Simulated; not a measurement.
# Simulated STM of Rh(110)-(2x1)-N, hollow site, part 3 of 4

Aim: Tersoff-Hamann images and vacuum spectra of Rh(110)-(2x1)-N, hollow site.

Plane-wave DFT, PBE, built-in PAW (the session's first sound run).

So far, work function, upper face (eV): step 2 (relaxing the slab) 5.11; step 3 (band densities for the images) 5.11.

### Step 4. Another functional: hamiltonian.xc = "lda"

This step: plane-wave DFT, LDA, built-in PAW; Tersoff-Hamann images, but for the change named below.

The geometry is kept and the functional is LDA; other changes against the main runs: but for the change named below files.

Contents of input.yaml:

```yaml
crystal:
  lattice:
    - [3.8, 0.0, 0.0]
    - [0.0, 5.374011537, 0.0]
    - [0.0, 0.0, 22.874011537]
  atoms:
    - { symbol: Rh, position: [0.0, 0.0, 0.3716007569] }
    - { symbol: Rh, position: [0.0, 0.5, 0.3716007569] }
    - { symbol: Rh, position: [0.5, 0.25, 0.4303356614] }
    - { symbol: Rh, position: [0.5, 0.75, 0.4303356614] }
    - { symbol: Rh, position: [0.0, -0.0010801792, 0.4875014994] }
    - { symbol: Rh, position: [0.0, 0.5010801792, 0.4875014994] }
    - { symbol: Rh, position: [0.5, 0.25, 0.547817472] }
    - { symbol: Rh, position: [0.5, 0.75, 0.5531347579] }
    - { symbol: Rh, position: [0.0, 0.0083008247, 0.607701852] }
    - { symbol: Rh, position: [0.0, 0.4916991753, 0.607701852] }
    - { symbol: "N", position: [0.5, 0.25, 0.6295728098] }
kpoints:
  mp_grid: { grid: [16, 12, 1] }
hamiltonian:
  xc: lda
scf:
  occupations: { method: fermi_dirac, width: 0.05 }
  convergence: { dr2_threshold: 1.0e-09 }
  n_extra_bands: 23
efield:
  axis: 3
  dipole_correction: true
  ramp_position: 0.97
  ramp_width: 0.06
output:
  band_densities: [{ e_range: [-0.7, 0] }, { e_range: [0, 0.7] }]
  write_potential: true
  write_density: true
  volumetric_format: npy
```

Launch:

```
$ dft run input.yaml --threads 4 --pin off --max-ram 6144MiB --backend cpu --events-out ev --progress --plain --runs-dir out
```

Numbers of over 12 decimals in the logs are rounded to 6 here.

Output:

```text
[...]
Crystal: 11 atoms, lattice volume = 467.116 Å³
Basis set: ecut = 420 eV, 9085 PW (Γ)
Bands: 111, of which v1, the nominal top of the filled ones, is band 88 counted from 1 (87 counted from 0)
Symmetry: 4 space group operations
[...]
k-points: 63 of 192
[...]
SCF iter   1: F=—  HF=-63151.635086 eV  |F-HF|=—  |Δ(HF+E_count)|=         —  Δρ=1.08e-2  dr2=9.08e-1  ethr=1.77e-3  p=-0.047 e·Å  D=-1.83e-2 V/Å  ΔV_dip=0.42 eV  dr2_dipole=9.76e-2  V_vac-E_F(+/−)=5.08/4.66 eV  ⟨swp⟩=8.3  Hψ=31885  notcnv=0  defer=270
[...]
SCF iter  12: F=-63151.552433 eV  HF=-63151.552433 eV  |F-HF|=6.69e-10  |Δ(HF+E_count)|=   4.58e-9  Δρ=2.15e-7  dr2=3.47e-10  ethr=1.00e-12  p=-0.069 e·Å  D=-2.69e-2 V/Å  ΔV_dip=0.62 eV  dr2_dipole=5.89e-12  V_vac-E_F(+/−)=5.50/4.89 eV  ⟨swp⟩=14.7  Hψ=23966  notcnv=0
SCF 1 converged in 12 iterations: F = -63151.552433 eV  dr2 = 3.47e-10
[...]
SCF converged after 12 iterations
Free energy (F): -63151.552433 eV
[...]
Internal energy: -63151.399857 eV  (E = F + TS)
E sigma→0 (E₀):  -63151.476145 eV
Entropy (-TS):   -0.152576 eV (-13.871 meV/atom)
Fermi energy:    3.042182 eV
Dipole field:    D = -0.026884 V/Å  (p = -0.069400 e·Å, saw-weighted, corrected)
Work function:   Φ+ = 5.5028 eV   Φ− = 4.8879 eV
[...]
--- Band table (eV; the first three rows and the last of 63) ---
  k-point 0: bands = [... 84 lower, 2.8686, 3.1398, 3.2491, 3.3204, 3.3617, 3.5999, 3.6183, 3.7848, ... 19 higher]
  k-point 1: bands = [... 84 lower, 2.8811, 3.0744, 3.2311, 3.3385, 3.3937, 3.5258, 3.6009, 3.7063, ... 19 higher]
  k-point 2: bands = [... 84 lower, 2.9313, 2.9330, 3.1420, 3.2275, 3.3629, 3.4001, 3.5717, 3.6194, ... 19 higher]
  k-point 62: bands = [... 84 lower, 2.0673, 2.2561, 2.6166, 2.7590, 2.8420, 2.9177, 3.0605, 3.0944, ... 19 higher]
--- Band densities, each state counted as filled ---
  window                                       electrons  max residual (eV)  cut levels
  e_range: [-0.7, 0]                           11.093750             3.8e-6           0
  e_range: [0, 0.7]                            12.843750             4.6e-4           0
```

It took 2.6 min on 4 threads of Arm Neoverse V1, shared host; peak memory 3.5 GiB; 10 min of CPU time.

Numbers from this step:

```yaml
energy_at_zero_smearing: -63151.4761 eV
work_function_upper_face: 5.503 eV
work_function_lower_face: 4.888 eV
dipole_along_the_normal: -0.06940 e·Å
decay_constant_at_minus_0p7_v: 1.330 Å⁻¹
decay_constant_at_plus_0p7_v: 1.270 Å⁻¹
step_between_the_vacuum_levels: 0.6150 eV
```

Tip height over the top atom over a1 and a2. Constant current at the density 8.275e-06 e/Å^3, sample bias -0.7 V.

Ten even steps from '_' (3.26 Å) to '@' (3.65 Å):
```
@@@@@@@@%%%%##**++==--::::....::::--==++**##%%%%@@@@@@
@@@@@@@@%%%%##**++==--::::....::::--==++**##%%%%@@@@@@
@@@@@@@@%%%%##**++==--::::....::::--==++**##%%%%@@@@@@
@@@@@@@@%%%%##**++==--::::....::::--==++**##%%%%@@@@@@
@@@@@@@@%%%%##**++==--::::....::::--==++**##%%%%@@@@@@
@@@@@@@@%%%%##**++==--::::....::::--==++**##%%%%@@@@@@
@@@@@@@@%%%%##**++==--::::....::::--==++**##%%%%@@@@@@
@@@@@@@@%%%%##**++==--::::....::::--==++**##%%%%@@@@@@
@@@@@@%%%%####**++==--::........::--==++**####%%%%@@@@
%%%%%%%%####**++==--::::........::::--==++**####%%%%%%
%%%%%%####****++==--::....____....::--==++****####%%%%
########****++==--::....________....::--==++****######
########**++++==--::..____________..::--==++++**######
########**++++==--::..____________..::--==++++**######
########****++==--::....________....::--==++****######
%%%%%%####****++==--::....____....::--==++****####%%%%
%%%%%%%%####**++==--::::........::::--==++**####%%%%%%
@@@@@@%%%%####**++==--::........::--==++**####%%%%@@@@
```
Columns: a1 from 0 to 0.963; rows upwards: a2 from 0 to 0.944.

Tip height over the top atom over a1 and a2. Constant current at the density 1.191e-05 e/Å^3, sample bias +0.7 V.

Values in Å, 12 rows by 16 columns, each cell a mean:
```
3.65 3.65 3.63 3.59 3.55 3.50 3.46 3.43 3.42 3.44 3.48 3.52 3.57 3.61 3.63 3.65
3.66 3.65 3.63 3.60 3.56 3.52 3.48 3.45 3.44 3.46 3.49 3.54 3.58 3.62 3.64 3.66
3.66 3.65 3.64 3.60 3.56 3.52 3.48 3.45 3.45 3.46 3.50 3.54 3.58 3.62 3.64 3.66
3.66 3.65 3.64 3.60 3.56 3.52 3.48 3.45 3.44 3.46 3.50 3.54 3.58 3.62 3.64 3.66
3.66 3.65 3.63 3.60 3.55 3.51 3.47 3.44 3.43 3.45 3.48 3.53 3.57 3.61 3.64 3.65
3.64 3.63 3.61 3.57 3.53 3.48 3.43 3.40 3.39 3.41 3.45 3.50 3.54 3.59 3.61 3.63
3.57 3.56 3.54 3.50 3.45 3.40 3.35 3.32 3.31 3.33 3.37 3.42 3.47 3.52 3.55 3.57
3.50 3.49 3.47 3.43 3.38 3.32 3.27 3.23 3.22 3.24 3.29 3.34 3.40 3.45 3.48 3.50
3.44 3.43 3.41 3.36 3.31 3.25 3.20 3.16 3.15 3.17 3.22 3.28 3.33 3.38 3.42 3.44
3.47 3.46 3.43 3.39 3.34 3.28 3.23 3.19 3.18 3.20 3.25 3.31 3.36 3.41 3.44 3.46
3.56 3.54 3.52 3.48 3.44 3.38 3.33 3.30 3.29 3.31 3.35 3.40 3.46 3.50 3.53 3.55
3.61 3.61 3.58 3.55 3.50 3.45 3.41 3.37 3.36 3.38 3.43 3.47 3.52 3.56 3.59 3.61
```
Columns: a1 from 0 to 0.963; rows upwards: a2 from 0 to 0.944.

The work function comes to 5.50 eV, +0.40 eV from the first level.

### Step 5. Another functional: hamiltonian.xc = "rpbe"

This step: plane-wave DFT, RPBE, built-in PAW; Tersoff-Hamann images, but for the change named below.

The geometry is kept and the functional is RPBE; other changes against the main runs: but for the change named below files.

input.yaml: that of step 4 with these lines changed.

```diff
@@ -20,3 +20,3 @@
 hamiltonian:
-  xc: lda
+  xc: rpbe
 scf:
```

Output:

```text
[...]
Crystal: 11 atoms, lattice volume = 467.116 Å³
Basis set: ecut = 420 eV, 9085 PW (Γ)
Bands: 111, of which v1, the nominal top of the filled ones, is band 88 counted from 1 (87 counted from 0)
Symmetry: 4 space group operations
[...]
k-points: 63 of 192
[...]
SCF iter   1: F=—  HF=-64482.970910 eV  |F-HF|=—  |Δ(HF+E_count)|=         —  Δρ=8.92e-3  dr2=7.08e-1  ethr=1.77e-3  p=-0.047 e·Å  D=-1.83e-2 V/Å  ΔV_dip=0.42 eV  dr2_dipole=6.95e-2  V_vac-E_F(+/−)=4.81/4.39 eV  ⟨swp⟩=8.3  Hψ=31450  notcnv=0  defer=293
[...]
SCF iter  11: F=-64482.941923 eV  HF=-64482.941923 eV  |F-HF|=1.05e-9  |Δ(HF+E_count)|=   1.92e-8  Δρ=3.53e-7  dr2=9.12e-10  ethr=1.00e-12  p=-0.068 e·Å  D=-2.65e-2 V/Å  ΔV_dip=0.61 eV  dr2_dipole=2.85e-11  V_vac-E_F(+/−)=4.93/4.32 eV  ⟨swp⟩=15.8  Hψ=25965  notcnv=0
SCF 1 converged in 11 iterations: F = -64482.941923 eV  dr2 = 9.12e-10
[...]
SCF converged after 11 iterations
Free energy (F): -64482.941923 eV
[...]
Internal energy: -64482.789632 eV  (E = F + TS)
E sigma→0 (E₀):  -64482.865778 eV
Entropy (-TS):   -0.152290 eV (-13.845 meV/atom)
Fermi energy:    3.559543 eV
Dipole field:    D = -0.026526 V/Å  (p = -0.068475 e·Å, saw-weighted, corrected)
Work function:   Φ+ = 4.9316 eV   Φ− = 4.3249 eV
[...]
--- Band table (eV; the first three rows and the last of 63) ---
  k-point 0: bands = [... 84 lower, 3.3921, 3.6437, 3.7468, 3.8439, 3.8738, 4.1241, 4.1368, 4.3035, ... 19 higher]
  k-point 1: bands = [... 84 lower, 3.4063, 3.5788, 3.7300, 3.8535, 3.9158, 4.0483, 4.1207, 4.2258, ... 19 higher]
  k-point 2: bands = [... 84 lower, 3.4375, 3.4601, 3.6570, 3.7471, 3.8709, 3.9233, 4.0908, 4.1379, ... 19 higher]
  k-point 62: bands = [... 84 lower, 2.5957, 2.7696, 3.1466, 3.2721, 3.3589, 3.4364, 3.5878, 3.6272, ... 19 higher]
--- Band densities, each state counted as filled ---
  window                                       electrons  max residual (eV)  cut levels
  e_range: [-0.7, 0]                           11.281250             4.9e-6           0
  e_range: [0, 0.7]                            12.677083             4.9e-4           0
```

Run time: 2.5 min. Hardware: 4 threads; peak memory 3.5 GiB; 9.9 min of CPU time.

Numbers from this step:

```yaml
energy_at_zero_smearing: -64482.8658 eV
work_function_upper_face: 4.932 eV
work_function_lower_face: 4.325 eV
dipole_along_the_normal: -0.06848 e·Å
decay_constant_at_minus_0p7_v: 1.259 Å⁻¹
decay_constant_at_plus_0p7_v: 1.192 Å⁻¹
step_between_the_vacuum_levels: 0.6068 eV
```

Tip height over the top atom over a1 and a2. Constant current at the density 1.163e-05 e/Å^3, sample bias -0.7 V.

Ten even steps from '_' (3.26 Å) to '@' (3.65 Å):
```
@@@@@@@@%%%%##**++==--::::....::::--==++**##%%%%@@@@@@
@@@@@@@@%%%%##**++==--::::....::::--==++**##%%%%@@@@@@
@@@@@@@@%%%%##**++==--::::....::::--==++**##%%%%@@@@@@
@@@@@@@@%%%%##**++==--::::....::::--==++**##%%%%@@@@@@
@@@@@@@@%%%%##**++==--::::....::::--==++**##%%%%@@@@@@
@@@@@@@@%%%%##**++==--::::....::::--==++**##%%%%@@@@@@
@@@@@@@@%%%%##**++==--::::....::::--==++**##%%%%@@@@@@
@@@@@@@@%%%%##**++==--::::....::::--==++**##%%%%@@@@@@
@@@@@@%%%%##****++==--::........::--==++****##%%%%@@@@
%%%%%%%%####**++==--::::........::::--==++**####%%%%%%
%%%%%%####**++++==--::....____....::--==++++**####%%%%
########****++==--::::..________..::::--==++****######
######****++++==--::..____________..::--==++++****####
######****++++==--::..____________..::--==++++****####
########****++==--::::..________..::::--==++****######
%%%%%%####**++++==--::....____....::--==++++**####%%%%
%%%%%%%%####**++==--::::........::::--==++**####%%%%%%
@@@@@@%%%%##****++==--::........::--==++****##%%%%@@@@
```
Columns: a1 from 0 to 0.963; rows upwards: a2 from 0 to 0.944.

Tip height over the top atom over a1 and a2. Constant current at the density 1.643e-05 e/Å^3, sample bias +0.7 V.

Values in Å, 12 rows by 16 columns, each cell a mean:
```
3.66 3.65 3.63 3.59 3.55 3.51 3.46 3.43 3.42 3.44 3.48 3.52 3.57 3.61 3.64 3.65
3.67 3.66 3.64 3.61 3.56 3.52 3.48 3.45 3.44 3.46 3.50 3.54 3.58 3.62 3.65 3.66
3.67 3.66 3.64 3.61 3.57 3.53 3.48 3.46 3.45 3.46 3.50 3.54 3.58 3.62 3.65 3.67
3.67 3.66 3.64 3.61 3.57 3.52 3.48 3.45 3.45 3.46 3.50 3.54 3.58 3.62 3.65 3.67
3.66 3.65 3.63 3.60 3.56 3.51 3.47 3.44 3.43 3.45 3.48 3.53 3.57 3.61 3.64 3.66
3.64 3.63 3.61 3.57 3.53 3.48 3.43 3.40 3.39 3.41 3.45 3.50 3.54 3.59 3.61 3.63
3.57 3.56 3.54 3.50 3.45 3.40 3.35 3.32 3.31 3.33 3.37 3.42 3.47 3.52 3.55 3.57
3.50 3.49 3.46 3.42 3.37 3.32 3.26 3.23 3.22 3.24 3.29 3.34 3.39 3.44 3.47 3.49
3.44 3.43 3.40 3.36 3.31 3.25 3.20 3.16 3.15 3.17 3.22 3.27 3.33 3.38 3.41 3.43
3.47 3.45 3.43 3.39 3.34 3.28 3.23 3.19 3.18 3.20 3.25 3.30 3.36 3.41 3.44 3.46
3.55 3.54 3.52 3.48 3.43 3.38 3.33 3.30 3.29 3.31 3.35 3.40 3.45 3.50 3.53 3.55
3.61 3.60 3.58 3.55 3.50 3.45 3.40 3.37 3.36 3.38 3.42 3.47 3.52 3.56 3.59 3.61
```
Columns: a1 from 0 to 0.963; rows upwards: a2 from 0 to 0.944.

The work function comes to 4.93 eV, -0.17 eV from the first level.

### Step 6. A changed input

This step: plane-wave DFT, PBE, built-in PAW; Tersoff-Hamann images.

A run with a changed input: it repeats the earlier run that gave the images with kpoints.mp_grid.grid from [16, 12, 1] to [4, 3, 1]; its output block differs too.

input.yaml: that of step 5 with these lines changed.

```diff
@@ -18,5 +18,5 @@
 kpoints:
-  mp_grid: { grid: [16, 12, 1] }
+  mp_grid: { grid: [4, 3, 1] }
 hamiltonian:
-  xc: rpbe
+  xc: pbe
 scf:
```

Output:

```text
[...]
Crystal: 11 atoms, lattice volume = 467.116 Å³
Basis set: ecut = 420 eV, 9085 PW (Γ)
Bands: 111, of which v1, the nominal top of the filled ones, is band 88 counted from 1 (87 counted from 0)
Symmetry: 4 space group operations
[...]
k-points: 6 of 12
[...]
SCF iter   1: F=—  HF=-64405.849426 eV  |F-HF|=—  |Δ(HF+E_count)|=         —  Δρ=9.67e-3  dr2=5.39e-1  ethr=1.77e-3  p=-0.047 e·Å  D=-1.83e-2 V/Å  ΔV_dip=0.42 eV  dr2_dipole=2.06e-2  V_vac-E_F(+/−)=4.89/4.47 eV  ⟨swp⟩=8.3  Hψ=3097  notcnv=0  defer=22
[...]
SCF iter  13: F=-64405.816218 eV  HF=-64405.816218 eV  |F-HF|=1.75e-10  |Δ(HF+E_count)|=   1.27e-9  Δρ=1.45e-7  dr2=2.64e-10  ethr=1.00e-12  p=-0.070 e·Å  D=-2.69e-2 V/Å  ΔV_dip=0.62 eV  dr2_dipole=3.75e-11  V_vac-E_F(+/−)=5.13/4.51 eV  ⟨swp⟩=13.5  Hψ=2056  notcnv=0
SCF 1 converged in 13 iterations: F = -64405.816218 eV  dr2 = 2.64e-10
[...]
SCF converged after 13 iterations
Free energy (F): -64405.816218 eV
[...]
Internal energy: -64405.644840 eV  (E = F + TS)
E sigma→0 (E₀):  -64405.730529 eV
Entropy (-TS):   -0.171378 eV (-15.580 meV/atom)
Fermi energy:    3.393840 eV
Dipole field:    D = -0.026932 V/Å  (p = -0.069523 e·Å, saw-weighted, corrected)
Work function:   Φ+ = 5.1250 eV   Φ− = 4.5089 eV
[...]
--- Band table (eV; the first three rows and the last of 6) ---
  k-point 0: bands = [... 84 lower, 3.2517, 3.5070, 3.6130, 3.7096, 3.7251, 3.9876, 3.9934, 4.1585, ... 19 higher]
  k-point 1: bands = [... 84 lower, 3.0148, 3.0937, 3.2968, 3.2974, 3.4447, 3.5607, 3.6704, 3.6987, ... 19 higher]
  k-point 2: bands = [... 84 lower, 3.1665, 3.3750, 3.4892, 3.5194, 3.7166, 3.9044, 3.9592, 3.9767, ... 19 higher]
  k-point 5: bands = [... 84 lower, 2.7438, 2.8821, 3.1238, 3.1265, 3.3111, 3.3172, 3.4671, 3.5395, ... 19 higher]
--- Band densities, each state counted as filled ---
  window                                       electrons  max residual (eV)  cut levels
  e_range: [-0.7, 0]                           11.833333             2.7e-6           0
  e_range: [0, 0.7]                            11.500000             9.3e-5           0
```

Run time: 14 s. Hardware: 4 threads; peak memory 1.3 GiB; 53 s of CPU time.

| quantity | this run | earlier run | difference |
| --- | --- | --- | --- |
| work function, upper face (eV) | 5.125 | 5.105 | 0.020 |
| work function, lower face (eV) | 4.509 | 4.504 | 0.0045 |
| dipole along the normal (e·Å) | -0.06952 | -0.06783 | -0.0017 |
| decay constant at -0.7 V (Å⁻¹) | 1.273 | 1.281 | -0.0086 |
| corrugation at -0.7 V, setpoint from 3.5 Å (Å) | 0.3848 | 0.3965 | -0.012 |
| decay constant at +0.7 V (Å⁻¹) | 1.248 | 1.217 | 0.030 |
| corrugation at +0.7 V, setpoint from 3.5 Å (Å) | 0.6332 | 0.5302 | 0.10 |

What moves beyond 0.01 in its unit (for the dipole 0.5 % and 5e-5 e·Å, for corrugations under 0.1 Å a tenth of their size): corrugation at +0.7 V, setpoint from 3.5 Å (+0.103 Å), dipole along the normal (-0.0017 e·Å), decay constant at +0.7 V (+0.0303 Å⁻¹), work function, upper face (+0.0196 eV) and corrugation at -0.7 V, setpoint from 3.5 Å (-0.0118 Å).

The change shows in the results, which are not taken further.

(Continued in part 4 of 4.)

[Logs are printed without paths, hosts, clocks, repeated set-up lines and the standing remarks that a program may print on its own settings, such as how far it seeks lower states.]

[Hosts, paths, dates, database ids (printed as entryN), source tags and the programs' standing remarks are cut or masked in the printed files.]
